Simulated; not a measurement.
# Al(100) / 1 layer LiH / Al(100): current against voltage, part 2 of 2

Wanted: I(V), the biased transmission and the potential profile of Al(100) / 1 layer LiH / Al(100).

unnamed code; plane-wave DFT, PBE+D3(BJ), PAW files; relaxation of a short slab with its lowest layers held (the session's first sound run).

So far. Step 2 (Relaxation of a short slab): The largest force component on a free atom ends at 0.029 eV/Å, under the tolerance of 0.03, after 6 steps.

## (3) Current against voltage

Bulk layers are now laid under and over the relaxed middle, so that the leads repeat exactly. The density is solved on a 7×7 mesh with one point along the slab's normal, since vacuum closes the cell; the transmission takes a finer 18×18 mesh, because tunnelling weighs small parts of the zone. The current is taken at 300 K, and the energy step of 0.036 eV resolves that Fermi function; the density is filled with the wider smearing of 0.1 eV, which the coarser mesh needs. The outer part of each lead acts as a reservoir.

s

This step: plane-wave DFT, PBE, PAW files; density and current solved under bias between two reservoirs (Landauer), middle relaxed in a short slab, bulk layers laid on.

System of this step: Al(100) / 1 layer LiH / Al(100). The cell holds 27 atoms: 25 Al, 1 H and 1 Li. Cell: a = 2.862 Å, b = 2.862 Å, c = 64.765 Å, α = 90.0°, β = 90.0°, γ = 90.0°. It derives from LiH and Al. Regions: left lead, 13 atoms (13 Al); barrier, 2 atoms (1 H and 1 Li); right lead, 12 atoms (12 Al). Vacuum lies along c.

Contents of input.yaml:

```yaml
crystal:
  lattice:
    - [2.862347037, 0.0, 0.0]
    - [0.0, 2.862347037, 0.0]
    - [0.0, 0.0, 64.7650107076]
  atoms:
    - { symbol: Al, position: [0.0, 0.0, 0.1080830517] }
    - { symbol: Al, position: [0.5, 0.5, 0.1393342625] }
    - { symbol: Al, position: [0.0, 0.0, 0.1705854732] }
    - { symbol: Al, position: [0.5, 0.5, 0.201836684] }
    - { symbol: Al, position: [0.0, 0.0, 0.2330878948] }
    - { symbol: Al, position: [0.5, 0.5, 0.2643391055] }
    - { symbol: Al, position: [0.0, 0.0, 0.2955903163] }
    - { symbol: Al, position: [0.5, 0.5, 0.3268415271] }
    - { symbol: Al, position: [0.0, 0.0, 0.3580927378] }
    - { symbol: Al, position: [0.5, 0.5, 0.3893439486] }
    - { symbol: Al, position: [0.0, 0.0, 0.4205951594] }
    - { symbol: Al, position: [0.5, 0.5, 0.4520388802] }
    - { symbol: Al, position: [0.0, 0.0, 0.4828913771] }
    - { symbol: H, position: [0.0, 0.0, 0.5149917624] }
    - { symbol: Li, position: [0.5, 0.5, 0.5156002276] }
    - { symbol: Al, position: [0.0, 0.0, 0.5483139056] }
    - { symbol: Al, position: [0.5, 0.5, 0.5794048406] }
    - { symbol: Al, position: [0.0, 0.0, 0.6106560514] }
    - { symbol: Al, position: [0.5, 0.5, 0.6419072622] }
    - { symbol: Al, position: [0.0, 0.0, 0.6731584729] }
    - { symbol: Al, position: [0.5, 0.5, 0.7044096837] }
    - { symbol: Al, position: [0.0, 0.0, 0.7356608945] }
    - { symbol: Al, position: [0.5, 0.5, 0.7669121052] }
    - { symbol: Al, position: [0.0, 0.0, 0.798163316] }
    - { symbol: Al, position: [0.5, 0.5, 0.8294145268] }
    - { symbol: Al, position: [0.0, 0.0, 0.8606657375] }
    - { symbol: Al, position: [0.5, 0.5, 0.8919169483] }
kpoints:
  mp_grid: { grid: [7, 7, 1] }
hamiltonian:
  xc: pbe
scf:
  occupations: { method: fermi_dirac, width: 0.1 }
  max_iter: 80
output:
  current_voltage:
    leads: [[4, 6], [21, 23]]
    bias: [0.25, 0.5, 1.0]
    kmesh: [18, 18]
    de: 0.036
    electrode_ends: [12, 15]
  write_potential: true
  write_density: true
  volumetric_format: npy
  elf: true
```

Command:

```
$ dft run input.yaml --threads 8 --pin off --max-ram 14336MiB --backend cpu --events-out ev --progress --plain --runs-dir out
```

Numbers of over 12 decimals in the logs are rounded to 6 here.

Output:

```text
[...]
Crystal: 27 atoms, lattice volume = 530.622 Å³
Basis set: ecut = 420 eV, 10389 PW (Γ)
Bands: 67, of which v1, the nominal top of the filled ones, is band 40 counted from 1 (39 counted from 0)
Symmetry: 8 space group operations
[...]
k-points: 10 of 49
[...]
SCF iter   1: F=—  HF=-13657.683252 eV  |F-HF|=—  |Δ(HF+E_count)|=         —  Δρ=2.26e-3  dr2=3.91e0  ethr=1.77e-3  ⟨swp⟩=11.8  Hψ=4376  notcnv=0  defer=34
[...]
SCF iter   7: F=-13657.646302 eV  HF=-13657.646302 eV  |F-HF|=2.75e-9  |Δ(HF+E_count)|=   1.92e-8  Δρ=9.24e-7  dr2=1.32e-8  ethr=1.27e-10  ⟨swp⟩=23.2  Hψ=3449  notcnv=0
SCF 1 converged in 7 iterations: F = -13657.646302 eV  dr2 = 1.32e-8
[...]
bias +0 V, iteration  1: dr2 3.22e-2 eV, mean Fermi level 5.5041 eV
bias +0 V, iteration  2: dr2 4.23e-4 eV, mean Fermi level 5.5000 eV
bias +0 V, iteration  3: dr2 4.86e-5 eV, mean Fermi level 5.4994 eV
bias +0 V, iteration  4: dr2 2.71e-6 eV, mean Fermi level 5.4992 eV
bias +0 V, iteration  5: dr2 1.16e-7 eV, mean Fermi level 5.4990 eV
bias +0 V, iteration  6: dr2 9.89e-9 eV, mean Fermi level 5.4989 eV
bias +0.25 V, iteration  1: dr2 1.29e1 eV, mean Fermi level 5.4943 eV
bias +0.25 V, iteration  2: dr2 7.02e-1 eV, mean Fermi level 5.4949 eV
bias +0.25 V, iteration  3: dr2 3.03e-3 eV, mean Fermi level 5.4964 eV
bias +0.25 V, iteration  4: dr2 1.43e-5 eV, mean Fermi level 5.4961 eV
bias +0.25 V, iteration  5: dr2 4.46e-6 eV, mean Fermi level 5.4962 eV
bias +0.25 V, iteration  6: dr2 4.57e-7 eV, mean Fermi level 5.4962 eV
bias +0.25 V, iteration  7: dr2 3.79e-8 eV, mean Fermi level 5.4962 eV
bias +0.5 V, iteration  1: dr2 2.47e-2 eV, mean Fermi level 5.4906 eV
bias +0.5 V, iteration  2: dr2 1.40e-3 eV, mean Fermi level 5.4911 eV
bias +0.5 V, iteration  3: dr2 3.38e-4 eV, mean Fermi level 5.4913 eV
bias +0.5 V, iteration  4: dr2 1.42e-5 eV, mean Fermi level 5.4914 eV
bias +0.5 V, iteration  5: dr2 3.69e-7 eV, mean Fermi level 5.4914 eV
bias +0.5 V, iteration  6: dr2 8.96e-8 eV, mean Fermi level 5.4914 eV
bias +1 V, iteration  1: dr2 9.60e-2 eV, mean Fermi level 5.4813 eV
bias +1 V, iteration  2: dr2 1.45e-2 eV, mean Fermi level 5.4828 eV
bias +1 V, iteration  3: dr2 2.77e-4 eV, mean Fermi level 5.4827 eV
bias +1 V, iteration  4: dr2 4.88e-6 eV, mean Fermi level 5.4831 eV
bias +1 V, iteration  5: dr2 1.32e-6 eV, mean Fermi level 5.4830 eV
bias +1 V, iteration  6: dr2 1.09e-7 eV, mean Fermi level 5.4831 eV
bias +1 V, iteration  7: dr2 1.13e-8 eV, mean Fermi level 5.4831 eV
transmission: 196 of 1870 steps passed
transmission: 374 of 1870 steps passed
[...]
transmission: 1870 of 1870 steps passed
[...]
SCF converged after 7 iterations
Free energy (F): -13657.646302 eV
[...]
Internal energy: -13657.324034 eV  (E = F + TS)
E sigma→0 (E₀):  -13657.485168 eV
Entropy (-TS):   -0.322268 eV (-11.936 meV/atom)
Fermi energy:    5.510914 eV
[...]
--- Band table (eV; the first three rows and the last of 10) ---
  k-point 0: bands = [... 36 lower, 9.1690, 9.4942, 10.1435, 10.3507, 10.7654, 10.7662, 10.9129, 10.9366, ... 23 higher]
  k-point 1: bands = [... 36 lower, 7.3127, 7.4115, 7.5242, 7.7490, 7.8802, 7.9009, 8.1771, 8.3369, ... 23 higher]
  k-point 2: bands = [... 36 lower, 4.4936, 4.6805, 4.9703, 5.1741, 5.3419, 5.6335, 5.9767, 6.2422, ... 23 higher]
  k-point 9: bands = [... 36 lower, 4.6207, 4.8268, 4.8907, 4.9209, 5.2653, 5.3231, 5.3905, 5.5071, ... 23 higher]
--- Current–voltage curve ---
  leads      : [4, 6] from 7.00 to 27.24 and [21, 23] from 37.53 to 57.77 Å, reservoirs outside 19.88 and 44.89
  electrodes : end at 31.27 and 35.51 Å
  density    : 118 bands, filled at a thermal energy of 1.000e-1 eV; current at 300 K
  bias (V)   current (A)   every other point   every other energy   edges, levels   drop (V)   electrons moved   misfit (meV)   iterations
        +0      0.0000e0            0.0000e0             0.0000e0        0.0000e0     +0.000            0.00e0           20.4   6
     +0.25     1.1458e-5           1.2285e-5            1.1458e-5       2.2360e-9     +0.140           2.62e-3           34.4   7
      +0.5     2.2237e-5           2.3533e-5            2.2220e-5       1.1777e-8     +0.290           5.10e-3           55.8   6
        +1     4.2564e-5           4.2219e-5            4.2567e-5       1.0050e-8     +0.611           9.84e-3           98.8   7
  At 0 V the conductance is 4.7771e-5 S, 5.8307e14 S/m².
```

Run time: 3.6 min. Hardware: 8 threads of Arm Neoverse V1, shared host; peak memory 2.7 GiB; 24 min of CPU time.

Numbers from this step:

```
free energy                               : -13657.6463 eV
energy at zero smearing                   : -13657.4852 eV
Fermi energy                              : 5.511 eV
conductance at 0 V                        : 5.83e14 S/m²
conductance at 0 V per cell               : 0.6166 G₀
current at 0.25 V                         : 1.15e-5 A
voltage drop at 0.25 V                    : 0.1397 V
current at 0.5 V                          : 2.22e-5 A
voltage drop at 0.5 V                     : 0.2898 V
current at 1 V                            : 4.26e-5 A
voltage drop at 1 V                       : 0.6108 V
cell area                                 : 8.193 Å²
I/V at the lowest positive bias, per cell : 0.5915 G₀
```

Cell area 8.193 Å². Current through one cell, I against bias:

| bias (V) | current through one cell, I (μA) |
| --- | --- |
| 0.000 | 0 |
| 0.250 | 11.5 |
| 0.500 | 22.2 |
| 1.000 | 42.6 |

Curves for up to five of the biases; the window between the two Fermi levels is ±V/2. Table of transmission per spin, zone mean by energy, zero at the mean Fermi level; read off at these points:

| energy (eV) | 0 V | 0.25 V | 0.5 V | 1 V |
| --- | --- | --- | --- | --- |
| -0.792 | - | - | - | 0.383 |
| -0.684 | - | - | - | 0.394 |
| -0.576 | - | - | - | 0.397 |
| -0.468 | - | - | 0.483 | 0.429 |
| -0.324 | - | 0.528 | 0.495 | 0.475 |
| -0.252 | 0.554 | 0.525 | 0.522 | 0.516 |
| -0.216 | 0.539 | 0.533 | 0.509 | 0.519 |
| -0.108 | 0.574 | 0.545 | 0.543 | 0.538 |
| 0.000 | 0.627 | 0.584 | 0.580 | 0.558 |
| 0.108 | 0.648 | 0.633 | 0.584 | 0.561 |
| 0.216 | 0.672 | 0.679 | 0.657 | 0.571 |
| 0.324 | - | 0.661 | 0.622 | 0.619 |
| 0.468 | - | - | 0.677 | 0.698 |
| 0.576 | - | - | - | 0.688 |
| 0.684 | - | - | - | 0.703 |
| 0.792 | - | - | - | 0.711 |

Open channels of the leads at 0 V, zone mean against energy, zero at the Fermi level:

| energy (eV) | channels left | channels right |
| --- | --- | --- |
| -0.288 | 1.53 | 1.53 |
| -0.252 | 1.53 | 1.51 |
| -0.216 | 1.53 | 1.56 |
| -0.180 | 1.55 | 1.55 |
| -0.144 | 1.55 | 1.55 |
| -0.108 | 1.58 | 1.58 |
| -0.072 | 1.56 | 1.56 |
| -0.036 | 1.68 | 1.68 |
| 0.000 | 1.71 | 1.71 |
| 0.036 | 1.73 | 1.73 |
| 0.072 | 1.71 | 1.71 |
| 0.108 | 1.71 | 1.71 |
| 0.144 | 1.69 | 1.69 |
| 0.180 | 1.68 | 1.68 |
| 0.216 | 1.70 | 1.70 |
| 0.252 | 1.77 | 1.77 |
| 0.288 | 1.80 | 1.80 |

Hartree potential energy less that at 0 V, planar mean against z:

| z (Å) | 0.25 V (eV) | 0.5 V (eV) | 1 V (eV) |
| --- | --- | --- | --- |
| 0 | -0.0055 | -0.0135 | -0.0291 |
| 2 | 0.0406 | 0.0806 | 0.161 |
| 4 | 0.0863 | 0.174 | 0.348 |
| 6 | 0.118 | 0.238 | 0.474 |
| 8 | 0.120 | 0.239 | 0.476 |
| 10 | 0.117 | 0.233 | 0.460 |
| 12 | 0.107 | 0.214 | 0.429 |
| 14 | 0.0983 | 0.197 | 0.394 |
| 16 | 0.0856 | 0.173 | 0.348 |
| 18 | 0.0761 | 0.155 | 0.323 |
| 20 | 0.0687 | 0.144 | 0.305 |
| 22 | 0.0688 | 0.147 | 0.312 |
| 24 | 0.0627 | 0.136 | 0.288 |
| 26 | 0.0693 | 0.147 | 0.311 |
| 28 | 0.0538 | 0.116 | 0.250 |
| 30 | 0.0615 | 0.129 | 0.273 |
| 32 | 0.0657 | 0.131 | 0.264 |
| 34 | -0.0315 | -0.0590 | -0.106 |
| 36 | -0.0687 | -0.141 | -0.297 |
| 38 | -0.0627 | -0.131 | -0.278 |
| 40 | -0.0687 | -0.141 | -0.299 |
| 42 | -0.0671 | -0.140 | -0.302 |
| 44 | -0.0703 | -0.145 | -0.309 |
| 46 | -0.0778 | -0.160 | -0.335 |
| 48 | -0.0871 | -0.180 | -0.371 |
| 50 | -0.0993 | -0.204 | -0.417 |
| 52 | -0.113 | -0.229 | -0.458 |
| 54 | -0.118 | -0.239 | -0.481 |
| 56 | -0.127 | -0.255 | -0.502 |
| 58 | -0.124 | -0.250 | -0.496 |
| 60 | -0.110 | -0.227 | -0.460 |
| 62 | -0.0686 | -0.143 | -0.291 |
| 64 | -0.0231 | -0.0494 | -0.102 |

Electrostatic potential energy in the ca plane at fractional y = 0.000, with atoms of Al and H within 0.2 Å of it. With pseudopotentials it is smooth inside the atoms' cores, unlike the true potential.

Values in units of 1e0 eV, 5 rows by 16 columns, each cell a mean:
```
 4.8  6.5 -6.9 -8.4  4.3  6.7 -6.4 -8.5  1.8 -1.5 -3.3 -8.0 -0.5  7.2 -2.4 -8.0
 5.7  5.8  1.1 -2.0  5.7  5.8  1.6 -2.3  5.9  6.3  3.8 -3.5  4.7  5.7  4.1 -3.7
 5.8  5.3  5.3  4.3  6.0  5.2  5.5  4.2  6.6  6.3  6.1  4.0  6.1  4.9  6.0  3.7
 5.5  6.1 -2.6 -6.7  5.4  6.1 -2.0 -7.1  5.1  5.8  1.4 -8.5  3.2  6.3  2.0 -8.8
 4.4  6.6 -6.7 -6.4  3.8  6.8 -6.5 -6.2 -0.3 -5.8 -4.4 -4.3 -1.6  7.4 -3.5 -4.3
```
Columns run along c (16.0 Å, from fractional 0.38 to 0.62 of the cell; values clipped at the 3rd and 97th percentile), rows up along a (2.9 Å). Atoms in or near the plane, at fractional coordinates: Al at (0.42, 0.00), Al at (0.48, 0.00), H at (0.51, 0.00), Al at (0.55, 0.00), Al at (0.61, 0.00).

Valence density in the ca plane at fractional y = 0.000, with atoms of Al and H within 0.2 Å of it. It is the smooth field of the valence electrons, not physical close to the nuclei.

Values in units of 1e-1 e/Å³, 5 rows by 16 columns, each cell a mean:
```
1.6 1.4 1.6 1.3 1.6 1.4 1.7 1.2 2.8 5.3 1.9 1.1 1.8 1.3 1.8 1.1
1.8 1.8 2.0 2.1 1.8 1.8 2.1 2.0 1.3 1.3 1.5 2.1 1.9 1.8 2.0 2.1
1.9 2.0 2.0 2.0 1.9 2.0 2.0 1.9 1.0 0.8 1.3 2.1 1.9 2.0 1.9 2.0
1.8 1.7 2.0 1.9 1.8 1.7 2.0 1.8 1.7 2.0 1.6 1.9 1.9 1.6 2.0 1.9
1.6 1.4 1.5 1.1 1.6 1.4 1.5 1.0 3.4 7.8 1.9 0.8 1.7 1.3 1.7 0.8
```
Columns run along c (16.0 Å, from fractional 0.38 to 0.62 of the cell), rows up along a (2.9 Å). Atoms in or near the plane, at fractional coordinates: Al at (0.42, 0.00), Al at (0.48, 0.00), H at (0.51, 0.00), Al at (0.55, 0.00), Al at (0.61, 0.00).

ELF in the ca plane at fractional y = 0.000, with atoms of Al and H within 0.2 Å of it. It is the smooth field of the valence electrons, not physical close to the nuclei.

Values in units of 1e-1, 5 rows by 16 columns, each cell a mean:
```
3.5 3.4 2.2 4.3 3.5 3.5 2.0 7.5 9.2 5.1 1.4 4.5 3.1 4.5 1.2 4.6
5.3 6.0 6.0 5.5 5.3 6.2 6.5 4.2 4.4 5.2 6.6 5.8 5.2 5.9 5.8 5.9
6.0 6.0 6.2 5.8 6.0 6.3 7.1 2.9 1.4 5.0 7.2 5.9 6.0 5.9 6.3 5.9
4.7 5.5 4.9 5.1 4.7 5.6 5.0 5.4 6.6 5.3 4.9 5.5 4.5 5.7 4.3 5.7
3.1 2.7 1.8 4.0 3.1 2.8 2.0 8.0 9.6 5.1 1.4 4.0 2.7 3.9 1.1 4.0
```
Columns run along c (16.0 Å, from fractional 0.39 to 0.64 of the cell), rows up along a (2.9 Å). Atoms in or near the plane, at fractional coordinates: Al at (0.42, 0.00), Al at (0.48, 0.00), H at (0.51, 0.00), Al at (0.55, 0.00), Al at (0.61, 0.00).

The biased cycles converged, and the potential of a lead differs from one period to the next by at most 99 meV, more than the few hundredths of an eV wanted.

By hand: at 1 V the transmission averages 0.550 per spin between −V/2 and V/2, so I ≈ G0 T V = 7.748×10⁻⁵ S × 0.550 × 1 V = 4.3e-5 A, against 4.3e-5 A from the program's sum.

## (4) Differences of the sweep

l

This step: plane-wave DFT, PBE, PAW files; density and current solved under bias between two reservoirs (Landauer), differences of the sweep.

The dI/dV by differences by bias:

| bias (V) | dI/dV by differences (G0 a cell) |
| --- | --- |
| 0.125 | 0.592 |
| 0.375 | 0.556 |
| 0.750 | 0.525 |

## (5) Summary of results

```json
{
 "conductance at 0 V": "5.8e14 S/m²",
 "current density at 0.25 V": "1.40e14 A/m²",
 "current density at 0.5 V": "2.71e14 A/m²",
 "current density at 1 V": "5.20e14 A/m²",
 "voltage drop at 1 V": "0.611 V"
}
```

In words: The junction passes 5.2e14 A/m² at 1 V and has a conductance of 5.8e14 S/m² at 0 V. With 0.62 G0 per surface cell the junction passes 36 % of the leads' 1.7 channels, far from deep tunnelling. 61.1 % of the bias falls between the cuts in the two leads at 1 V, the rest at the reservoirs. I/V changes by a factor of 0.93 from 0.25 to 1 V: the curve is close to ohmic. The leads' potential fails to repeat by up to 99 meV, more than the few hundredths of an eV wanted. On every other k-point the current differs by up to 7.2 % (at 0.25 V), a sign, though no proof, that the mesh serves. So thin a layer is no tunnel barrier yet. The LiH is strained by -0.86 % in plane.

[Logs are printed without paths, hosts, clocks, repeated set-up lines and the standing remarks that a program may print on its own settings, such as how far it seeks lower states.]

[Hosts, paths, dates, database ids (printed as entryN), source tags and the programs' standing remarks are cut or masked in the printed files.]
